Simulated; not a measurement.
# Minibands of GeI2/CdI2 superlattices, part 2 of 4

Wanted: band edges and complex bands along the stacking of GeI2/CdI2. The crystals are GeI2 1T layers and CdI2 1T layers, on a common net of side 4.28 Å (+0.7 % and +0.0 % against typed lattice constants near PBE's). Layer spacings come from each crystal relaxed along the normal on that net, and the joins take the mean spacing. The stacks are then relaxed. The first steps treat the bulk crystals alone.

PBE+D3(BJ) DFT, plane waves, PAW files (the session's first sound run).

So far, gap on the k-mesh (eV): step 3 (band edges, strain 0.0071, crystal GeI2 1T layers) 1.91.

## 4. Relaxing along the normal, strain 0, crystal CdI2 1T layers

This step: PBE+D3(BJ) DFT, plane waves, PAW files.

System of this step: CdI2. The structure is trigonal, space group P-3m1 (No. 164). The conventional cell has a = 4.280 Å, b = 4.280 Å, c = 6.860 Å, α = 90.00°, β = 90.00°, γ = 120.00°. Nearest to I lie 3 Cd at 3.01 Å. Nearest to Cd lie 6 I at 3.01 Å. Farther neighbours and most contacts between anions are not listed.

The crystal is held to the common net and relaxed along the normal.

The input, input.yaml:

```yaml
crystal:
  lattice:
    - [4.28, 0.0, 0.0]
    - [-2.14, 3.7065887282, 0.0]
    - [0.0, 0.0, 6.86]
  atoms:
    - { symbol: I, position: [0.3333333333, 0.6666666667, 0.0] }
    - { symbol: Cd, position: [0.0, 0.0, 0.250728863] }
    - { symbol: I, position: [0.6666666667, 0.3333333333, 0.5014577259] }
kpoints:
  mp_grid: { grid: [6, 6, 4] }
scf:
  occupations: { method: fixed }
  max_iter: 120
hamiltonian:
  xc: pbe
  dispersion: d3bj
output: {}
relax:
  f_tol: 0.01
  max_steps: 40
  cell: { fix: [a, b, angles] }
```

Run with:

```
$ dft run input.yaml --threads 4 --pin off --max-ram 10240MiB --backend cpu --events-out ev --progress --plain --runs-dir out
```

Numbers of over 12 decimals in the logs are rounded to 6 here.

Output:

```text
[...]
Crystal: 3 atoms, lattice volume = 108.828 Å³
Basis set: ecut = 420 eV, 2141 PW (Γ), exchange–correlation on 60×60×96 points (8 copies of the dense FFT grid, shifted against one another)
Bands: 33, of which v1, the nominal top of the filled ones, is band 27 counted from 1 (26 counted from 0)
Symmetry: 12 space group operations
[...]
k-points: 24 of 144
[...]
SCF iter   1: F=—  HF=-23282.985050 eV  |F-HF|=—  |Δ(HF+E_count)|=         —  Δρ=5.85e-4  dr2=3.90e-4  ethr=1.77e-3  ⟨swp⟩=5.2  Hψ=2787  notcnv=0  defer=86
[...]
SCF iter   7: F=-23282.985409 eV  HF=-23282.985409 eV  |F-HF|=4.75e-8  |Δ(HF+E_count)|=   8.25e-8  Δρ=4.86e-6  dr2=7.58e-8  ethr=1.85e-10  ⟨swp⟩=4.8  Hψ=2518  notcnv=0
SCF 1 converged in 7 iterations: F = -23282.985409 eV  dr2 = 7.58e-8
[...]
relax step   1: F+E_penalty+E_count = -23282.98540895 eV  Δ(F+E_penalty+E_count) = +0.000e0 eV  max|allowed force component| = 1.108e-2 eV/Å  Δτ_max = 0.0000 Å  P = -0.453 GPa  Ω = 108.828 Å³  fix = [a, b, alpha, beta, gamma]  reactions: a -0.539, b -0.539 GPa  (7 SCF iters, dr2 threshold 1.00e-7 eV, accepted)
Crystal: 3 atoms, lattice volume = 108.110 Å³
Basis set: ecut = 420 eV, 2093 PW (Γ), exchange–correlation on 60×60×96 points (8 copies of the dense FFT grid, shifted against one another)
[...]
SCF iter   5: F=-23282.986354 eV  HF=-23282.986354 eV  |F-HF|=6.73e-8  |Δ(HF+E_count)|=   1.65e-7  Δρ=5.47e-6  dr2=4.80e-8  ethr=3.66e-10  ⟨swp⟩=4.6  Hψ=2468  notcnv=0
SCF 2 converged in 5 iterations: F = -23282.986354 eV  dr2 = 4.80e-8
relax step   2: F+E_penalty+E_count = -23282.98635429 eV  Δ(F+E_penalty+E_count) = -9.453e-4 eV  max|allowed force component| = 2.229e-3 eV/Å  Δτ_max = 0.0072 Å  P = -0.358 GPa  Ω = 108.110 Å³  energy of the carried Pulay correction = +1.213e-4 eV  fix = [a, b, alpha, beta, gamma]  reactions: a -0.473, b -0.473 GPa  (5 SCF iters, dr2 threshold 1.98e-7 eV, accepted)
Crystal: 3 atoms, lattice volume = 107.370 Å³
[...]
SCF iter   6: F=-23282.986706 eV  HF=-23282.986706 eV  |F-HF|=1.57e-8  |Δ(HF+E_count)|=   1.11e-7  Δρ=3.00e-6  dr2=1.09e-8  ethr=7.43e-11  ⟨swp⟩=5.0  Hψ=2521  notcnv=0
SCF 3 converged in 6 iterations: F = -23282.986706 eV  dr2 = 1.09e-8
relax step   3: F+E_penalty+E_count = -23282.98670609 eV  Δ(F+E_penalty+E_count) = -3.518e-4 eV  max|allowed force component| = 7.894e-3 eV/Å  Δτ_max = 0.0101 Å  P = -0.293 GPa  Ω = 107.370 Å³  energy of the carried Pulay correction = +2.470e-4 eV  fix = [a, b, alpha, beta, gamma]  reactions: a -0.433, b -0.433 GPa  (6 SCF iters, dr2 threshold 4.01e-8 eV, accepted)
[...]
SCF iter   6: F=-23282.986454 eV  HF=-23282.986454 eV  |F-HF|=0.00e0  |Δ(HF+E_count)|=  1.75e-10  Δρ=5.00e-8  dr2=2.83e-12  ethr=1.00e-12  ⟨swp⟩=6.7  Hψ=3382  notcnv=0
SCF 4 converged in 6 iterations: F = -23282.986454 eV  dr2 = 2.83e-12
relax step   4: F+E_penalty+E_count = -23282.98645445 eV  Δ(F+E_penalty+E_count) = +2.516e-4 eV  max|allowed force component| = 7.920e-3 eV/Å  Δτ_max = 0.0000 Å  P = -0.292 GPa  Ω = 107.370 Å³  fix = [a, b, alpha, beta, gamma]  reactions: a -0.432, b -0.432 GPa  stress off target by 1.10e-2 GPa on what of the cell is left free  SCF on the basis re-selected at this cell (its energy is not comparable with the rows above)  (6 SCF iters)
[...]
SCF converged after 6 iterations
Free energy (F): -23282.986454 eV
[...]
Internal energy: -23282.986454 eV  (E = F + TS)
E sigma→0 (E₀):  -23282.986454 eV
Fermi energy:    6.166282 eV
[...]
--- Forces (eV/Å), atoms counted from 1 ---
  atom   1  I      0.00000000     0.00000000     0.00792005
  atom   2  Cd     0.00000000     0.00000000     0.00000000
  atom   3  I      0.00000000     0.00000000    -0.00792005
  max |Σ_I F_I| component: 6.94e-18 eV/Å
--- Stress (GPa, compression-positive) ---
       -0.431993      -0.000000       0.000000
        0.000000      -0.431993       0.000000
        0.000000       0.000000      -0.010976
  P = ⅓ Tr σ = -0.2917 GPa (-2.917 kbar)
--- Relaxed structure (3 steps of the walk, 3 accepted, 1 SCFs on fresh bases) ---
[...]
cell:  # Å, volume = 107.3696 Å³
    - [4.280000, 0, 0]
    - [-2.140000, 3.706589, 0]
    - [0, 0, 6.768045]
  atoms:
    - { symbol: I, position: [0.333333, 0.666667, -0.00251946] }
    - { symbol: Cd, position: [0, 0, 0.250729] }
    - { symbol: I, position: [0.666667, 0.333333, 0.503977] }
```

Run time: 3.3 s. Hardware: 4 threads of Arm Neoverse V2, shared host; peak memory 0.45 GiB.

Relaxation path:

```
step  energy less that of the first step (eV)  largest force component (eV/Å)  pressure (GPa)  volume (Å³)
   1                                   0.0000                          0.0111           -0.45       108.83
   2                                  -0.0009                          0.0022           -0.36       108.11
   3                                  -0.0013                          0.0079           -0.29       107.37
  4*                                  -0.0010                          0.0079           -0.29       107.37
```

Relaxation steps marked * repeat the geometry before them on a plane-wave basis chosen anew for their cell, so energy and pressure can jump there.

The run keeps the 12 symmetry operations that it works with, so distortions that break them were not tested.

```
conventional cell, symmetrised  before  after  change
                         a (Å)   4.280  4.280  +0.0 %
                         b (Å)   4.280  4.280  +0.0 %
                         c (Å)   6.860  6.768  -1.3 %
              volume (Å³/atom)   36.28  35.79  -1.3 %
```

The atoms that moved most (Å, as changes of fractional coordinates times the final cell):

```
atom     dx     dy      dz  length
  I1  0.000  0.000  -0.017   0.017
  I3  0.000  0.000   0.017   0.017
```

The relaxed structure:

```xyz
3
Lattice="4.2800 0.0000 0.0000 -2.1400 3.7066 0.0000 0.0000 0.0000 6.7680" Properties=species:S:1:pos:R:3 pbc="T T T"
I     0.0000    2.4711   -0.0171
Cd    0.0000    0.0000    1.6969
I     2.1400    1.2355    3.4109
```

This step gave:

* free energy: -23282.9865 eV
* Fermi energy: 6.166 eV
* pressure: -0.2917 GPa

The relaxation ends with a largest force component of 0.0079 eV/Å.

## 5. Band edges, strain 0, crystal CdI2 1T layers

This step: PBE DFT, plane waves, PAW files.

The band edges of the next crystal.

The input, input.yaml:

```yaml
crystal:
  lattice:
    - [4.28, 0.0, 0.0]
    - [-2.14, 3.7065887282, 0.0]
    - [0.0, 0.0, 6.7680452207]
  atoms:
    - { symbol: I, position: [0.3333333333, 0.6666666667, -0.0025194604] }
    - { symbol: Cd, position: [0.0, 0.0, 0.250728863] }
    - { symbol: I, position: [0.6666666667, 0.3333333333, 0.5039771863] }
kpoints:
  mp_grid: { grid: [8, 8, 4] }
  band_path: { path: [VBM, CBM], npoints: 24 }
scf:
  occupations: { method: fixed }
  max_iter: 120
hamiltonian:
  xc: pbe
output:
  eigenvalues: true
checkpoint:
  write: CdI2.run
  compress: false
  write_wavefunctions: false
```

Output:

```text
[...]
Crystal: 3 atoms, lattice volume = 107.370 Å³
Basis set: ecut = 420 eV, 2093 PW (Γ)
Bands: 33, of which v1, the nominal top of the filled ones, is band 27 counted from 1 (26 counted from 0)
Symmetry: 12 space group operations
[...]
k-points: 35 of 256
[...]
SCF iter   1: F=—  HF=-23281.994009 eV  |F-HF|=—  |Δ(HF+E_count)|=         —  Δρ=5.92e-4  dr2=3.17e-4  ethr=1.77e-3  ⟨swp⟩=5.1  Hψ=4069  notcnv=0  defer=125
[...]
SCF iter   7: F=-23281.994427 eV  HF=-23281.994427 eV  |F-HF|=5.23e-8  |Δ(HF+E_count)|=   7.36e-8  Δρ=5.04e-6  dr2=7.77e-8  ethr=1.85e-10  ⟨swp⟩=11.4  Hψ=5332  notcnv=0
SCF 1 converged in 7 iterations: F = -23281.994427 eV  dr2 = 7.77e-8
[...]
SCF converged after 7 iterations
Free energy (F): -23281.994427 eV
[...]
Internal energy: -23281.994427 eV  (E = F + TS)
E sigma→0 (E₀):  -23281.994427 eV
Fermi energy:    6.179961 eV
[...]
--- Band table (eV; the first three rows and the last of 35) ---
  k-point 0: bands = [... 23 lower, 5.8692, 5.9785, 5.9785, 6.1408, 8.5789, 10.6177, 12.5008, 12.5008, ... 2 higher]
  k-point 1: bands = [... 23 lower, 5.7724, 5.7724, 6.0887, 6.0887, 9.2060, 10.6568, 12.3761, 12.3761, ... 2 higher]
  k-point 2: bands = [... 23 lower, 5.7198, 5.7198, 6.1549, 6.1549, 9.7424, 10.6664, 12.2637, 12.2637, ... 2 higher]
  k-point 34: bands = [... 23 lower, 3.7346, 4.1451, 5.9212, 5.9904, 9.5009, 11.6856, 11.8978, 13.2373, ... 2 higher]
```

Run time: 6.9 s. Hardware: 4 threads; peak memory 0.43 GiB; 25 s of CPU time.

Numbers from this step:

- free energy: -23281.9944 eV
- Fermi energy: 6.180 eV
- gap on the k-mesh: 2.377 eV
- gap on path: 2.303 eV, by band count; negative where bands overlap
- edge places on path: 0, 0.6515 1/A along the path

Electronic bands along the path, in eV, zero at the Fermi level (highest filled level under fixed occupations); # counts the bands kept:

```
  point     #8     #9    #10    #11   #12   #13   #14   #15
    VBM  -0.97  -0.31  -0.26   0.02  3.08  5.11  5.67  6.55
halfway  -1.66  -1.06  -0.48  -0.16  2.88  5.38  6.73  7.01
    CBM  -1.31  -1.29  -0.54  -0.40  2.33  5.11  6.26  6.79
```

The searched edges give 2.30 eV, under the 2.38 eV of the mesh, which misses an edge.

## 6. Relaxing the interfaces, stack GeI2 3 / CdI2 3, atomic layers of each crystal 3×3

This step: PBE+D3(BJ) DFT, plane waves, PAW files.

System of this step: GeI2 (3) / CdI2 (3). The cell holds 6 atoms: 4 I, 1 Ge and 1 Cd. Its edges and angles: a = 4.280 Å, b = 4.280 Å, c = 13.531 Å, α = 90.0°, β = 90.0°, γ = 120.0°. Regions: 0: GeI2, 3 atoms (2 I and 1 Ge); 1: CdI2, 3 atoms (2 I and 1 Cd). The structure's axis is c.

The stack is relaxed at a fixed cell, since the spacings at the joins were only estimated. The total length stays as laid.

The input, input.yaml:

```yaml
crystal:
  lattice:
    - [4.28, 0.0, 0.0]
    - [-2.14, 3.7065887282, 0.0]
    - [0.0, 0.0, 13.5313129775]
  atoms:
    - { symbol: I, position: [0.3333333333, 0.6666666667, 0.0] }
    - { symbol: Ge, position: [0.0, 0.0, 0.1274787346] }
    - { symbol: I, position: [0.6666666667, 0.3333333333, 0.2549574692] }
    - { symbol: I, position: [0.3333333333, 0.6666666667, 0.5008098661] }
    - { symbol: Cd, position: [0.0, 0.0, 0.6274787346] }
    - { symbol: I, position: [0.6666666667, 0.3333333333, 0.7541476031] }
kpoints:
  mp_grid: { grid: [8, 8, 2] }
scf:
  occupations: { method: fixed }
  max_iter: 120
hamiltonian:
  xc: pbe
  dispersion: d3bj
output:
  eigenvalues: false
  forces: true
relax:
  f_tol: 0.02
  max_steps: 40
```

Output:

```text
settings of this run that can trade accuracy for cost: output.eigenvalues: false. Do not mix this run's numbers with those of runs without the same settings; the input reference describes each key
[...]
Crystal: 6 atoms, lattice volume = 214.663 Å³
Basis set: ecut = 420 eV, 4191 PW (Γ), exchange–correlation on 60×60×192 points (8 copies of the dense FFT grid, shifted against one another)
Bands: 62, of which v1, the nominal top of the filled ones, is band 51 counted from 1 (50 counted from 0)
Symmetry: 12 space group operations
[...]
k-points: 20 of 128
[...]
SCF iter   1: F=—  HF=-42605.685203 eV  |F-HF|=—  |Δ(HF+E_count)|=         —  Δρ=7.14e-4  dr2=4.20e-3  ethr=1.77e-3  ⟨swp⟩=5.0  Hψ=3839  notcnv=0  defer=152
[...]
SCF iter   6: F=-42605.685385 eV  HF=-42605.685386 eV  |F-HF|=9.37e-7  |Δ(HF+E_count)|=   1.29e-6  Δρ=1.40e-5  dr2=7.08e-7  ethr=3.22e-9  ⟨swp⟩=3.0  Hψ=4007  notcnv=0
SCF 1 converged in 6 iterations: F = -42605.685385 eV  dr2 = 7.08e-7
[...]
relax step   1: F+E_penalty+E_count = -42605.68538464 eV  Δ(F+E_penalty+E_count) = +0.000e0 eV  max|allowed force component| = 6.512e-3 eV/Å  Δτ_max = 0.0000 Å  (6 SCF iters, dr2 threshold 1.00e-5 eV, accepted)
[...]
SCF iter   2: F=-42605.685385 eV  HF=-42605.685385 eV  |F-HF|=4.68e-8  |Δ(HF+E_count)|=   1.42e-5  Δρ=4.44e-6  dr2=7.96e-8  ethr=9.80e-11  ⟨swp⟩=3.1  Hψ=4486  notcnv=0
SCF 2 converged in 2 iterations: F = -42605.685385 eV  dr2 = 7.96e-8
relax step   2: F+E_penalty+E_count = -42605.68538532 eV  Δ(F+E_penalty+E_count) = -6.804e-7 eV  max|allowed force component| = 6.550e-3 eV/Å  Δτ_max = 0.0000 Å  (2 SCF iters, accepted)
SCF converged after 2 iterations
Free energy (F): -42605.685385 eV
[...]
Internal energy: -42605.685385 eV  (E = F + TS)
E sigma→0 (E₀):  -42605.685385 eV
Fermi energy:    6.059695 eV
[...]
--- Forces (eV/Å), atoms counted from 1 ---
  atom   1  I     -0.00000000     0.00000000     0.00654994
  atom   2  Ge    -0.00000000    -0.00000000     0.00000000
  atom   3  I     -0.00000000    -0.00000000    -0.00654994
  atom   4  I      0.00000000    -0.00000000     0.00182116
  atom   5  Cd     0.00000000    -0.00000000     0.00000000
  atom   6  I     -0.00000000     0.00000000    -0.00182116
  max |Σ_I F_I| component: 6.94e-18 eV/Å
--- Relaxed structure (2 steps of the walk, 2 accepted, 0 SCFs on fresh bases) ---
  F+E_penalty+E_count = -42605.68538532 eV   max|allowed force component| = 6.550e-3 eV/Å
  atoms:
    - { symbol: I, position: [0.333333, 0.666667, 0.0] }
    - { symbol: Ge, position: [0.0, 0.0, 0.1274787346] }
    - { symbol: I, position: [0.666667, 0.333333, 0.2549574692] }
    - { symbol: I, position: [0.333333, 0.666667, 0.5008098661] }
    - { symbol: Cd, position: [0.0, 0.0, 0.627479] }
    - { symbol: I, position: [0.666667, 0.333333, 0.7541476031] }
[...]
```

It took 3.2 s on 4 threads; peak memory 0.72 GiB.

Hardly anything moved in the relaxation; the energy changed by under 0.2 meV an atom.

Numbers from this step:

| Property | Result |
| --- | --- |
| free energy | -42605.6854 eV |
| Fermi energy | 6.060 eV |

The largest force component on a free atom ends at 0.0065 eV/Å.

## 7. Band edges of the superlattice, atomic layers of each crystal 3×3

This step: PBE DFT, plane waves, PAW files.

The band edges of this cell are searched, off the mesh as well. The next step's energy window follows from its gap.

input.yaml, as its differences from that of step 6:

```diff
@@ -14,2 +14,3 @@
   mp_grid: { grid: [8, 8, 2] }
+  band_path: { path: [VBM, CBM], npoints: 24 }
 scf:
@@ -19,8 +20,7 @@
   xc: pbe
-  dispersion: d3bj
 output:
-  eigenvalues: false
-  forces: true
-relax:
-  f_tol: 0.02
-  max_steps: 40
+  eigenvalues: true
+  write_potential: true
+  write_density: true
+  volumetric_format: npy
+  elf: true
```

Output:

```text
[...]
Crystal: 6 atoms, lattice volume = 214.663 Å³
Basis set: ecut = 420 eV, 4191 PW (Γ)
Bands: 62, of which v1, the nominal top of the filled ones, is band 51 counted from 1 (50 counted from 0)
Symmetry: 12 space group operations
[...]
k-points: 20 of 128
[...]
SCF iter   1: F=—  HF=-42603.796369 eV  |F-HF|=—  |Δ(HF+E_count)|=         —  Δρ=7.14e-4  dr2=4.06e-3  ethr=1.77e-3  ⟨swp⟩=5.0  Hψ=3948  notcnv=0  defer=152
[...]
SCF iter   8: F=-42603.796393 eV  HF=-42603.796393 eV  |F-HF|=1.82e-9  |Δ(HF+E_count)|=   1.30e-8  Δρ=1.54e-6  dr2=8.63e-9  ethr=9.80e-11  ⟨swp⟩=14.6  Hψ=5688  notcnv=0
SCF 1 converged in 8 iterations: F = -42603.796393 eV  dr2 = 8.63e-9
[...]
SCF converged after 8 iterations
Free energy (F): -42603.796393 eV
[...]
Internal energy: -42603.796393 eV  (E = F + TS)
E sigma→0 (E₀):  -42603.796393 eV
Fermi energy:    6.059659 eV
[...]
--- Band table (eV; the first three rows and the last of 20) ---
  k-point 0: bands = [... 47 lower, 5.4772, 5.4780, 5.5735, 5.5735, 8.1458, 8.6916, 8.7431, 8.7431, ... 7 higher]
  k-point 1: bands = [... 47 lower, 5.3196, 5.5628, 5.5628, 5.9318, 8.0108, 8.7452, 8.7452, 8.8249, ... 7 higher]
  k-point 2: bands = [... 47 lower, 5.2669, 5.5330, 5.5715, 6.0053, 8.4200, 8.8129, 8.9369, 9.1861, ... 7 higher]
  k-point 19: bands = [... 47 lower, 4.7197, 4.9799, 5.1443, 5.8015, 8.6175, 9.5759, 9.8361, 10.0759, ... 7 higher]
```

Run time: 22 s. Hardware: 4 threads; peak memory 0.74 GiB.

This step gave:

```
free energy         : -42603.7964 eV
gap on the k-mesh   : 1.935 eV
gap on path         : 1.926 eV, by band count; negative where bands overlap
edge places on path : 0, 0.6590 1/A along the path
```

Electronic bands along the path, in eV, zero at the Fermi level (highest filled level under fixed occupations); v1 is the highest filled band, c1 the lowest empty one:

```
  point     v4     v3     v2     v1    c1    c2    c3    c4
    VBM  -0.79  -0.71  -0.55   0.01  2.48  2.83  2.92  3.05
halfway  -0.93  -0.70  -0.64  -0.44  2.49  2.98  3.39  3.72
    CBM  -1.04  -0.91  -0.78  -0.68  1.93  3.03  3.57  4.01
```

ELF in the ca plane at fractional y = 0.000, with atoms of Ge and Cd within 0.2 Å of it. It is the smooth field of the valence electrons, not physical close to the nuclei.

Ten even steps from '0' (0.00) to '9' (0.84), each cell a mean:
```
13430024310000000000135886311000000000
12444344311100000011123554211110000001
33344443334320001344311222124432000134
75433333577741013677632111357764101467
87631125788862015888863112578886201588
88731026888872016888874113688887201688
88631126888872016888873113688886201688
87522224678752014788752112478875101478
54334433455531002455421111245653100255
22444444322210000122212443112221000112
13442134310000000001124675311000000000
13430024410000000000136996411000000000
```
Columns run along c (13.5 Å), rows up along a (4.3 Å). Atoms in or near the plane, at fractional coordinates: Ge at (0.13, 0.00), Cd at (0.63, 0.00).

Valence density in the ca plane at fractional y = 0.000, with atoms of Ge and Cd within 0.2 Å of it. It is the smooth field of the valence electrons, not physical close to the nuclei.

Values in e/Å³, 7 rows by 16 columns, each cell a mean:
```
 0  3  8  0  0  0  0  0  0  5  9  0  0  0  0  0
 0  0  0  0  0  0  0  0  0  0  1  0  0  0  0  0
 0  0  0  0  0  0  0  0  0  0  0  0  0  0  0  0
 0  0  0  0  0  0  0  0  0  0  0  0  0  0  0  0
 0  0  0  0  0  0  0  0  0  0  0  0  0  0  0  0
 0  0  1  0  0  0  0  0  0  1  2  0  0  0  0  0
 0  6 15  0  0  0  0  0  0  7 13  1  0  0  0  0
```
Columns run along c (13.5 Å), rows up along a (4.3 Å). Atoms in or near the plane, at fractional coordinates: Ge at (0.13, 0.00), Cd at (0.63, 0.00).

Electrostatic potential energy in the ca plane at fractional y = 0.000, with atoms of Ge and Cd within 0.2 Å of it. With pseudopotentials it is smooth inside the atoms' cores, unlike the true potential.

Values in eV, 7 rows by 16 columns, each cell a mean:
```
  7 -16 -21   2  11  12  12  11   7 -14 -19   2  11  12  12  11
  9   2  -1   8  10  11  11  10   9   1  -2   7  10  11  11  10
  7   9   9   8   7  10  11   8   7   9   9   8   7  10  11   8
  6   9  10   7   6  10  11   7   6   9  10   7   6  10  11   7
  8   8   8   8   8  11  11   9   8   8   7   8   8  11  11   9
  9  -4  -9   6  10  11  11  11   8  -4  -8   6  10  11  12  11
  7 -18 -23   1  11  12  12  11   6 -17 -21   0  10  12  12  11
```
Columns run along c (13.5 Å; values clipped at the 3rd and 97th percentile), rows up along a (4.3 Å). Atoms in or near the plane, at fractional coordinates: Ge at (0.13, 0.00), Cd at (0.63, 0.00).

The searched edges give 1.93 eV, against 1.93 eV on the mesh.

(Part 2 of 4 ends here.)

[Logs are printed without paths, hosts, clocks, repeated set-up lines and the standing remarks that a program may print on its own settings, such as how far it seeks lower states.]

[Hosts, paths, dates, database ids (printed as entryN), source tags and the programs' standing remarks are cut or masked in the printed files.]
